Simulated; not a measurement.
# YC (hypothetical, Fm-3m): a volume series of phonon spectra, part 2 of 4

Wanted: mode Grüneisen parameters of YC (hypothetical) and a free-energy fit over volumes. The crystal structure is hypothetical: it was made by swapping elements on a known structure type.

DFT PBEsol, scalar-relativistic, plane waves, PAW.

So far. Step 2 (Probe on a coarse mesh): The start is under -4.2 GPa at this level and looks like a metal on this mesh. Step 4 (Relaxing to small residual forces and stress): The residual pressure is -0.0059 GPa, small enough for phonons.

### Step 5. Phonons, V/V0 1

Phonons at this volume give one point of F(V, T); meshes stay fixed along the series.

Contents of input.yaml:

```yaml
crystal:
  lattice:
    - [0.0, 2.5163843632, 2.5163843632]
    - [2.5163843632, 0.0, 2.5163843632]
    - [2.5163843632, 2.5163843632, 0.0]
  atoms:
    - { symbol: "Y", position: [0.0, 0.0, 0.0] }
    - { symbol: C, position: [0.5, 0.5, 0.5] }
kpoints:
  mp_grid: { grid: [16, 16, 16] }
hamiltonian:
  xc: pbesol
scf:
  occupations: { method: methfessel_paxton, width: 0.15 }
output:
  eigenvalues: true
phonons:
  method: dfpt
  qmesh: [4, 4, 4]
  temperatures: { t_max: 1000, t_step: 50 }
  qpath:
    path:
      - [[0.0, 0.0, 0.0], [0.5, 0.0, 0.5], [0.625, 0.25, 0.625]]
      - [[0.375, 0.375, 0.75], [0.0, 0.0, 0.0], [0.5, 0.5, 0.5], [0.5, 0.25, 0.75], [0.5, 0.0, 0.5]]
    npoints: 10
```

Started as:

```sh
$ dft run input.yaml --threads 4 --pin off --max-ram 8192MiB --backend cpu --events-out ev --progress --plain --runs-dir out
```

Numbers of over 12 decimals in the logs are rounded to 6 here.

The program printed:

```text
[...]
Crystal: 2 atoms, lattice volume = 31.868 Å³
Basis set: ecut = 420 eV, 609 PW (Γ), exchange–correlation on 48×48×48 points (8 copies of the dense FFT grid, shifted against one another)
Bands: 12, of which v1, the nominal top of the filled ones, is band 8 counted from 1 (7 counted from 0)
Symmetry: 48 space group operations
k-points: 145 of 4096
[...]
SCF iter   1: F=—  HF=-4041.778761 eV  |F-HF|=—  |Δ(HF+E_count)|=         —  Δρ=8.11e-3  dr2=2.73e-2  ethr=1.77e-3  ⟨swp⟩=5.1  Hψ=8862  notcnv=0
[...]
SCF iter   7: F=-4041.771098 eV  HF=-4041.771098 eV  |F-HF|=2.73e-12  |Δ(HF+E_count)|=  3.27e-10  S|Δr|=    0.00e0  Δρ=1.62e-7  dr2=4.11e-12  ethr=1.00e-12  ⟨swp⟩=4.5  Hψ=7942  notcnv=0
SCF 1 converged in 7 iterations: F = -4041.771098 eV  dr2 = 4.11e-12
[...]
phonons: the bands overlap, so this run is a metal and interpolates without the dipole-dipole term. If the crystal is really an insulator or semiconductor, its LO-TO splitting is missing
NSCF: frozen V_eff on 145 k-points
[...]
DFPT response loops at q = (0, 0, 0) (fractional): preconditioner auto → Kerker (q_TF=auto, 2.406 Å⁻¹) (partly filled bands, converged f_vac=0.000); β = 1.00, the filter's whole step (`scf.mixing.beta` (0.50) is not read by the response loops under this deck's `scf.mixing.preconditioner`; to damp them name `kerker` or `kerker_dos`, under which they read `scf.mixing.beta`, and type it under 1.00, their step now; both keys bind the ground state too); Broyden in place of MSR1
[...]
SCF converged after 7 iterations
[...]
Free energy (F): -4041.771098 eV
[...]
Internal energy: -4041.771670 eV  (E = F + TS)
E sigma→0 (E₀):  -4041.771241 eV
Entropy (-TS):   0.000572 eV (0.286 meV/atom)
Fermi energy:    10.384584 eV
[...]
--- Band table (eV; the first three rows and the last of 145) ---
  k-point 0: bands = [... 4 lower, 0.9072, 12.0044, 12.0044, 12.0044, 13.7451, 13.7451, 13.7451, 15.4955]
  k-point 1: bands = [... 4 lower, 0.9827, 11.6624, 11.7842, 11.7842, 13.8603, 13.8603, 13.8738, 15.7655]
  k-point 2: bands = [... 4 lower, 1.2000, 10.9148, 11.2991, 11.2991, 14.0846, 14.1457, 14.1457, 16.4525]
  k-point 144: bands = [... 4 lower, 2.3898, 9.3778, 9.7171, 9.7171, 15.1067, 15.1067, 18.3098, 18.7729]
--- Phonons (Γ-DFPT): 2 representative perturbations + reference (Σ response iterations 6) ---
  ASR residual: 7.099e-5 → 0.000e0 eV/Å²; symmetrization residual: 7.207e-8 eV/Å²
  ASR residual per site (eV/Å²): 5.29e-5 7.10e-5
  Γ frequencies (cm⁻¹): 0.00 0.00 0.00 336.14 336.14 336.14
--- Phonons (arbitrary-q DFPT): 8 irreducible q on the 4×4×4 mesh ---
  q = [0.0000, 0.0000, 0.0000] (star 1, of the zone-centre solve; hermiticity 3.28e-8, symmetrization 9.64e-14): -0.00 0.00 0.00 336.14 336.14 336.14
  q = [0.0000, 0.0000, 0.2500] (star 8, 2 solved perturbations on 2176 of 4096 k-point pairs; hermiticity 1.53e-7, symmetrization 8.71e-9): 107.14 107.14 166.78 296.62 296.62 361.19
[...]
q = [0.0000, 0.2500, 0.2500] (star 6, 4 solved perturbations in 3616 linear systems a pass and spin channel, the states on 1160 of 4096 k-point pairs; hermiticity 9.82e-8, symmetrization 1.30e-8): 102.90 102.90 181.07 332.37 332.37 344.10
[...]
sum rule: each row above includes the acoustic sum rule's correction from the zone centre's row sums; it moved no ω² by more than (1.27 cm⁻¹)²
  mesh force constants: q→R imaginary residual 2.85e-18; ASR residual 7.099e-5 → 0.000e0 eV/Å²; symmetrization residual 7.105e-15 eV/Å²
  interpolated dispersion: 62 rows × 6 modes
  density of states and harmonic sums: on the 24×24×24 q-mesh, interpolated from the force constants of a 4×4×4 supercell (no non-analytic term)
  largest difference from the sums on the solved wave vectors: F 1.26e-2 eV, S 1.66e-5 and C_V 4.16e-6 eV/K
  zero-point energy: 0.092463 eV/cell   skipped modes (ω ≤ 0): 3   left out of the sums: 3.62e-5 of the cell's modes: C_V's classical limit lies that fraction below 3 k_B per atom; for a crystal, a wire or a layer, F and S can be off by more, and a phonons.interpolated_qmesh denser along its periods is the remedy for the sampling
```

The job ended after 3.7 min (4 threads of Arm Neoverse V2, shared host; peak memory 3.4 GiB; 14 min of CPU time).

This step gave:

| Quantity | Value |
| --- | --- |
| Γ frequencies | 0, 0, 0, 336.1, 336.1, 336.1 cm⁻¹ (negative: imaginary) |
| lowest frequency on the path | 0 cm⁻¹ |
| zero-point energy | 0.09246 eV/cell |
| point group | m-3m |
| highest frequency | 446.3 cm⁻¹ |
| Debye temperature from the second moment | 495 K |

No LO-TO term. The phonon branches at the labelled points (cm⁻¹):

| point | branch 1 | branch 2 | branch 3 | branch 4 | branch 5 | branch 6 |
| --- | --- | --- | --- | --- | --- | --- |
| Γ | 0 | 0 | 0 | 336 | 336 | 336 |
| halfway | 103 | 103 | 181 | 332 | 332 | 344 |
| X | 131 | 131 | 232 | 322 | 322 | 391 |
| halfway | 133 | 148 | 228 | 311 | 314 | 388 |
| U | 140 | 177 | 213 | 297 | 315 | 380 |
| jump to K | 140 | 177 | 213 | 297 | 315 | 380 |
| halfway | 119 | 133 | 183 | 264 | 326 | 384 |
| Γ | 0 | 0 | 0 | 336 | 336 | 336 |
| halfway | 107 | 107 | 167 | 297 | 297 | 361 |
| L | 160 | 160 | 209 | 321 | 321 | 446 |
| halfway | 157 | 173 | 207 | 292 | 334 | 404 |
| W | 152 | 193 | 193 | 246 | 354 | 354 |
| halfway | 142 | 153 | 222 | 285 | 324 | 384 |
| X | 131 | 131 | 232 | 322 | 322 | 391 |

The phonon branches as a text plot (rows in cm⁻¹):

```
    437 |                                       *****
    418 |                                      *     *
    400 |           ***      ***              *       *         *
    381 |        ***   **** *   *            *         **   ****
    363 |       *          **    *          *            ***
    344 |*     *           * ***  **  ******           *** *
    325 | *************         ******  **      *******     *****
    307 |              ****         *     **  **    **         *
    288 |                 **      **        **        **      *
    270 |                   ******                      *   **
    251 |                                                ***
    232 |         ******                                      ***
    214 |        *      ***                    ********     **
    195 |       *          *****             **        *****
    177 |      *         ** *   *                    ****  **
    158 |    **         *   ***  *          *  ************* *
    139 |         **********   ** **       *  *             *****
    121 |   *   **              *            *
    102 |      *                 *        * *
     84 |  * **                  ****      *
     65 |   *                     **     **
     46 | *                         **   *
     28 |  *                         *  *
      9 |**                          ****
         Γ           X  U|K            Γ         L        W     X
```

The phonon density of states has structure finer than the step of the table below, so its rows give means over 20 cm⁻¹, whole bins alone (the curve runs from 2.5 to 448 cm⁻¹). Peaks (cm⁻¹: height): 152.5: 0.065, 207.5: 0.0491, 287.5: 0.0250, 327.5: 0.0484, 392.5: 0.0266.

Tetrahedra on 24 24 24, mean over bins of 5 cm⁻¹. Phonon density of states against wavenumber; means over each step:

| wavenumber (cm⁻¹) | phonon density of states (1/cm⁻¹/cell) |
| --- | --- |
| 20 | 3.7e-4 |
| 40 | 0.00115 |
| 60 | 0.00212 |
| 80 | 0.00338 |
| 100 | 0.00533 |
| 120 | 0.00973 |
| 140 | 0.0322 |
| 160 | 0.0372 |
| 180 | 0.0178 |
| 200 | 0.0290 |
| 220 | 0.0112 |
| 240 | 5.9e-4 |
| 260 | 0.00510 |
| 280 | 0.0217 |
| 300 | 0.0188 |
| 320 | 0.0341 |
| 340 | 0.0215 |
| 360 | 0.00678 |
| 380 | 0.0154 |
| 400 | 0.0189 |
| 420 | 0.00593 |

Harmonic. Thermo, by row:

| T (K) | F_vib (meV/atom) | S (J/mol-atom/K) | C_V (J/mol-atom/K) |
| --- | --- | --- | --- |
| 0 | 46.23 | 0 | 0 |
| 50 | 46.09 | 1.103 | 3.124 |
| 100 | 44.44 | 5.608 | 10.58 |
| 150 | 40.14 | 10.98 | 15.85 |
| 200 | 33.12 | 16.01 | 18.95 |
| 250 | 23.65 | 20.45 | 20.78 |
| 300 | 12.03 | 24.34 | 21.91 |
| 350 | -1.5 | 27.78 | 22.65 |
| 400 | -16.7 | 30.84 | 23.15 |
| 450 | -33.41 | 33.59 | 23.51 |
| 500 | -51.47 | 36.08 | 23.77 |
| 550 | -70.77 | 38.36 | 23.97 |
| 600 | -91.2 | 40.45 | 24.12 |
| 650 | -112.7 | 42.38 | 24.24 |
| 700 | -135.1 | 44.18 | 24.33 |
| 750 | -158.4 | 45.87 | 24.41 |
| 800 | -182.6 | 47.44 | 24.47 |
| 850 | -207.6 | 48.93 | 24.52 |
| 900 | -233.3 | 50.33 | 24.57 |
| 950 | -259.8 | 51.66 | 24.61 |
| 1000 | -286.9 | 52.92 | 24.64 |

The modes has structure finer than the step of the table below, so its rows give means over 20 cm⁻¹, whole bins alone (the curve runs from -10 to 468 cm⁻¹). Peaks (cm⁻¹: height): C 287.7: 0.0227, 326.8: 0.0415, 390.0: 0.0232; Y 152.4: 0.0538, 206.5: 0.0389.

Phonopy on the run's constants, 19x19x19 mesh, Gaussian sigma 3.4 cm⁻¹. Modes against wavenumber; means over each step; values in 1/cm⁻¹/cell:

| wavenumber (cm⁻¹) | C | Y |
| --- | --- | --- |
| 0 | 3.5e-6 | 2.3e-5 |
| 20 | 4.4e-5 | 3.1e-4 |
| 40 | 1.4e-4 | 0.00100 |
| 60 | 2.6e-4 | 0.00182 |
| 80 | 4.0e-4 | 0.00297 |
| 100 | 5.8e-4 | 0.00479 |
| 120 | 9.0e-4 | 0.00889 |
| 140 | 0.00255 | 0.0291 |
| 160 | 0.00137 | 0.0362 |
| 180 | 6.6e-4 | 0.0172 |
| 200 | 6.0e-4 | 0.0279 |
| 220 | 1.9e-4 | 0.0115 |
| 240 | 1.8e-4 | 5.3e-4 |
| 260 | 0.00514 | 2.6e-4 |
| 280 | 0.0202 | 0.00118 |
| 300 | 0.0175 | 0.00125 |
| 320 | 0.0310 | 0.00291 |
| 340 | 0.0200 | 0.00148 |
| 360 | 0.00709 | 2.7e-4 |
| 380 | 0.0149 | 2.0e-4 |
| 400 | 0.0184 | 1.2e-4 |
| 420 | 0.00606 | 1.7e-5 |
| 440 | 0.00165 | 0 |

No LO-TO term. Modes at Γ, with each element's share of the kinetic energy:

| mode | frequency (cm⁻¹) | symmetry | Y % | C % |
| --- | --- | --- | --- | --- |
| 1 | 0.0 | T1u | 88 | 12 |
| 2 | 0.0 | T1u | 88 | 12 |
| 3 | 0.0 | T1u | 88 | 12 |
| 4 | 336.1 | T1u | 12 | 88 |
| 5 | 336.1 | T1u | 12 | 88 |
| 6 | 336.1 | T1u | 12 | 88 |

Displacements in mode 4 (336.1 cm⁻¹), the largest set to 1:
```
Y1   0.00 -0.14  0.00
C2   0.00  1.00  0.02
```

No mode is imaginary beyond numerical noise at the solved wavevectors.

### Step 6. A cell at another volume, V/V0 1.015

Symmetry fixes every atom, so a single point at the scaled cell gives the energy and pressure of this member.

The cell differs from the one that the last finished run ended in (a 3.559 → 3.576 Å, b 3.559 → 3.576 Å, c 3.559 → 3.576 Å).

input.yaml, the sections that differ from step 5:

```yaml
crystal:
  lattice:
    - [0.0, 2.5289038945, 2.5289038945]
    - [2.5289038945, 0.0, 2.5289038945]
    - [2.5289038945, 2.5289038945, 0.0]
  atoms:
    - { symbol: "Y", position: [0.0, 0.0, 0.0] }
    - { symbol: C, position: [0.5, 0.5, 0.5] }
output:
  forces: true
  stress: true
  eigenvalues: true
  write_density: true
  write_potential: true
  elf: true
  volumetric_format: npy
# kpoints, hamiltonian, scf: as in step 5
# phonons: removed
```

The program printed:

```text
[...]
Crystal: 2 atoms, lattice volume = 32.346 Å³
Basis set: ecut = 420 eV, 609 PW (Γ), exchange–correlation on 48×48×48 points (8 copies of the dense FFT grid, shifted against one another)
Bands: 12, of which v1, the nominal top of the filled ones, is band 8 counted from 1 (7 counted from 0)
Symmetry: 48 space group operations
[...]
k-points: 145 of 4096
[...]
SCF iter   1: F=—  HF=-4041.776277 eV  |F-HF|=—  |Δ(HF+E_count)|=         —  Δρ=8.22e-3  dr2=2.88e-2  ethr=1.77e-3  ⟨swp⟩=5.1  Hψ=8873  notcnv=0
[...]
SCF iter   5: F=-4041.768172 eV  HF=-4041.768172 eV  |F-HF|=6.22e-8  |Δ(HF+E_count)|=   6.65e-7  S|Δr|=    0.00e0  Δρ=1.66e-5  dr2=8.25e-8  ethr=6.67e-10  ⟨swp⟩=8.9  Hψ=11489  notcnv=0
SCF 1 converged in 5 iterations: F = -4041.768172 eV  dr2 = 8.25e-8
[...]
SCF converged after 5 iterations
[...]
Free energy (F): -4041.768172 eV
[...]
Internal energy: -4041.768836 eV  (E = F + TS)
E sigma→0 (E₀):  -4041.768338 eV
Entropy (-TS):   0.000664 eV (0.332 meV/atom)
Fermi energy:    10.198632 eV
[...]
--- Stress (GPa, compression-positive) ---
       -1.931596       0.000000       0.000000
        0.000000      -1.931596       0.000000
        0.000000       0.000000      -1.931596
  P = ⅓ Tr σ = -1.9316 GPa (-19.316 kbar)
--- Band table (eV; the first three rows and the last of 145) ---
  k-point 0: bands = [... 4 lower, 0.7521, 11.8009, 11.8009, 11.8009, 13.5354, 13.5354, 13.5354, 15.2521]
  k-point 1: bands = [... 4 lower, 0.8254, 11.4613, 11.5848, 11.5848, 13.6486, 13.6486, 13.6614, 15.5169]
  k-point 2: bands = [... 4 lower, 1.0364, 10.7192, 11.1083, 11.1083, 13.8667, 13.9291, 13.9291, 16.1912]
  k-point 144: bands = [... 4 lower, 2.2166, 9.2056, 9.5161, 9.5161, 14.8737, 14.8737, 18.0078, 18.4390]
```

Run time: 0.94 s. Hardware: 4 threads; peak memory 0.35 GiB; 3.1 s of CPU time.

Numbers from this step:

| Quantity | Value |
| --- | --- |
| pressure | -1.932 GPa |
| volume per atom | 16.17 Å³ |

ELF in the ac plane of the conventional cell at fractional y = 0.000, with atoms of Y and C within 0.2 Å of it. It is the smooth field of the valence electrons, not physical close to the nuclei.

Ten even steps from '0' (0.10) to '9' (0.82), each cell a mean:
```
79726954883498
98305999972169
42003566641014
32200022100123
88620378510478
79822899951698
17834975982694
48834987972695
99721699830599
66410144200356
21001233220002
85104788862037
99516987982289
59826941783497
```
Columns run along a (5.1 Å), rows up along c (5.1 Å), edges of the conventional cell, whose origin can differ from the input's. Atoms in or near the plane, at fractional coordinates: Y at (0.00, 0.00), Y at (0.50, 0.50), C at (0.50, 0.00), C at (0.00, 0.50).

Valence density in the ac plane of the conventional cell at fractional y = 0.000, with atoms of Y and C within 0.2 Å of it. It is the smooth field of the valence electrons, not physical close to the nuclei.

Ten even steps from '0' (0.1 e/Å³) to '9' (3.6 e/Å³), each cell a mean:
```
98200234310159
63100122100025
10000000000001
00000000000000
10000123100001
32000388610013
43101699830024
43101599820023
21000256310012
00000011000000
00000000000000
31000011000012
86100133200038
98300244310169
```
Columns run along a (5.1 Å), rows up along c (5.1 Å), edges of the conventional cell, whose origin can differ from the input's. Atoms in or near the plane, at fractional coordinates: Y at (0.00, 0.00), Y at (0.50, 0.50), C at (0.50, 0.00), C at (0.00, 0.50).

Electrostatic potential energy in the ac plane of the conventional cell at fractional y = 0.000, with atoms of Y and C within 0.2 Å of it. With pseudopotentials it is smooth inside the atoms' cores, unlike the true potential.

Values in eV, 14 rows by 14 columns, each cell a mean:
```
-48 -40 -15   6  10  -4 -39 -47 -21   7   9  -3 -30 -46
-33 -22  -2   9  12   9  -4  -8   4  11  11   4 -13 -30
 -5   1   7  11  12  12  10   9  11  12  12   9   4  -3
  9  10  12  12  11   9   6   5   7  10  12  12  11   9
  5  10  12  12   7  -2 -15 -18  -9   4  10  12  11   7
-29  -7  10  10   1 -22 -40 -42 -32  -9   7  11   4 -21
-50 -29   5   9  -5 -33 -48 -50 -42 -18   5   9  -8 -47
-47 -21   7   9  -3 -30 -46 -48 -40 -15   6  10  -4 -39
 -8   4  11  11   4 -13 -30 -33 -22  -2   9  12   9  -4
  9  11  12  12   9   4  -3  -5   1   7  11  12  12  10
  5   7  10  12  12  11   9   9  10  12  12  11   9   6
-18  -9   4  10  12  11   7   5  10  12  12   7  -2 -15
-42 -32  -9   7  11   4 -21 -29  -7  10  10   1 -22 -40
-50 -42 -18   5   9  -8 -47 -50 -29   5   9  -5 -33 -48
```
Columns run along a (5.1 Å; values clipped at the 3rd and 97th percentile), rows up along c (5.1 Å), edges of the conventional cell, whose origin can differ from the input's. Atoms in or near the plane, at fractional coordinates: Y at (0.00, 0.00), Y at (0.50, 0.50), C at (0.50, 0.00), C at (0.00, 0.50).

### Step 7. Lattice dynamics at this volume, V/V0 1.015

The same q-mesh and k-mesh are kept at every volume, so that much of their error can cancel in the differences.

input.yaml, the sections that differ from step 6:

```yaml
output:
  eigenvalues: true
phonons:
  method: dfpt
  qmesh: [4, 4, 4]
  temperatures: { t_max: 1000, t_step: 50 }
  qpath:
    path:
      - [[0.0, 0.0, 0.0], [0.5, 0.0, 0.5], [0.625, 0.25, 0.625]]
      - [[0.375, 0.375, 0.75], [0.0, 0.0, 0.0], [0.5, 0.5, 0.5], [0.5, 0.25, 0.75], [0.5, 0.0, 0.5]]
    npoints: 10
# crystal, kpoints, hamiltonian, scf: as in step 6
```

The program printed:

```text
[...]
Crystal: 2 atoms, lattice volume = 32.346 Å³
Basis set: ecut = 420 eV, 609 PW (Γ), exchange–correlation on 48×48×48 points (8 copies of the dense FFT grid, shifted against one another)
Bands: 12, of which v1, the nominal top of the filled ones, is band 8 counted from 1 (7 counted from 0)
Symmetry: 48 space group operations
k-points: 145 of 4096
[...]
k-point 144: bands = [... 4 lower, 2.2165, 9.2055, 9.5160, 9.5160, 14.8737, 14.8737, 18.0080, 18.4391]
[...]
ASR residual: 3.255e-5 → 0.000e0 eV/Å²; symmetrization residual: 1.171e-7 eV/Å²
  ASR residual per site (eV/Å²): 3.25e-5 1.26e-5
  Γ frequencies (cm⁻¹): 0.00 0.00 0.00 327.66 327.66 327.66
--- Phonons (arbitrary-q DFPT): 8 irreducible q on the 4×4×4 mesh ---
[...]
interpolated dispersion: 62 rows × 6 modes
[...]
[key lines of the parts left out:]
SCF converged after 7 iterations
Free energy (F): -4041.768172 eV
Fermi energy:    10.198566 eV
```

Wall time 3.7 min (4 threads); peak memory 3.4 GiB; 14 min of CPU time.

No LO-TO term. Phonon branches along the path, in cm⁻¹:

| point | branch 1 | branch 2 | branch 3 | branch 4 | branch 5 | branch 6 |
| --- | --- | --- | --- | --- | --- | --- |
| Γ | 0 | 0 | 0 | 328 | 328 | 328 |
| halfway | 103 | 103 | 176 | 324 | 324 | 338 |
| X | 134 | 134 | 228 | 313 | 313 | 386 |
| halfway | 136 | 149 | 223 | 303 | 306 | 382 |
| U | 141 | 175 | 210 | 289 | 310 | 372 |
| jump to K | 141 | 175 | 210 | 289 | 310 | 372 |
| halfway | 119 | 129 | 178 | 258 | 317 | 378 |
| Γ | 0 | 0 | 0 | 328 | 328 | 328 |
| halfway | 105 | 105 | 163 | 289 | 289 | 355 |
| L | 155 | 155 | 203 | 312 | 312 | 438 |
| halfway | 154 | 170 | 203 | 284 | 326 | 397 |
| W | 148 | 192 | 192 | 243 | 346 | 346 |
| halfway | 143 | 154 | 219 | 279 | 316 | 378 |
| X | 134 | 134 | 228 | 313 | 313 | 386 |

The phonon branches as a text plot (rows in cm⁻¹):

```
    429 |                                       *****
    411 |                                      *     *
    393 |           ***      ***              *       *        **
    374 |        ***   **** *   *            *         **   ***
    356 |       *          **    *          *            * *
    338 |      *           * **   **      **           *****
    320 |**************        ***********       ******     *****
    301 |   *          ****         *     **  ***  ***         *
    283 |                 **      **        **        **      *
    265 |                   ******                      *   **
    246 |                                                ***
    228 |         ******                                      ***
    210 |        *      ***                     *******     **
    192 |       *          *****              **       *****
    173 |      *         **  ** *            *       ****   *
    155 |    **        **  ****  *          *  ****************
    137 |        **********    ** **       *  *              ****
    119 |   *   *               *            *
    100 |      *                 *        * *
     82 |  * **                  ****      *
     64 |   *                     **     **
     46 | *                         **   *
     27 |  *                         *  *
      9 |**                          ****
         Γ           X  U|K            Γ         L        W     X
```

No mode is imaginary beyond numerical noise at the solved wavevectors. The highest zone-centre mode (no LO–TO term) moved by -2.5 % for a volume change of +1.5 %.

(Continued in part 3 of 4.)

[Logs are printed without paths, hosts, clocks, repeated set-up lines and the standing remarks that a program may print on its own settings, such as how far it seeks lower states.]

[Hosts, paths, dates, database ids (printed as entryN), source tags and the programs' standing remarks are cut or masked in the printed files.]

[A step with changed settings may run another functional than the one named; its input shows which.]

[Of the runs on displaced cells, only some may be shown.]
